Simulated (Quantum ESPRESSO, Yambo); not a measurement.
An input for Yambo 5.3.0 (Hf2CO2 (MXene monolayer)):

```
HF_and_locXC
rim_cut
RandQpts= 3000000
RandGvec= 100 RL
CUTGeo= "slab z"
EXXRLvcs= 74 Ry
VXCRLvcs= 296 Ry
% QPkrange
 1 | 1 | 19 | 22 |
 5 | 5 | 19 | 22 |
%
```

```sh
OMP_NUM_THREADS=1 mpirun -n 4 yambo -F gw5.in -J gw5 -C gw5 > gw5.log
```

The stored states that it reads are on a 9×9×1 mesh. The cell holds 5 atoms: 1 C, 2 Hf and 2 O. Cell: a = 3.270 Å, b = 3.270 Å, c = 18.000 Å, α = 90.0°, β = 90.0°, γ = 120.0°. Vacuum lies along c.

**Question.** Estimate wall time and host memory on 4 MPI ranks of Arm Neoverse V1, shared host.

It took 56 s; on shared hardware allow 28 s to 1.9 min. Peak host memory was 3.8 GiB.

The screening grows as filled bands × empty bands × pairs of k points, times the square of the screening basis for the matrix.

[Paths, hosts, dates, memory and timing lines, banners, echoed tables and standing remarks are left out of the program output.]

[Logs are printed without paths, hosts, clocks, repeated set-up lines and the standing remarks that a program may print on its own settings, such as how far it seeks lower states.]

[Runs of the session that timed out or met a known fault of the program may be left out.]

[Hosts, paths, dates, database ids (printed as entryN), source tags and the programs' standing remarks are cut or masked in the printed files.]

[This study's Quantum ESPRESSO runs used version 7.5.]
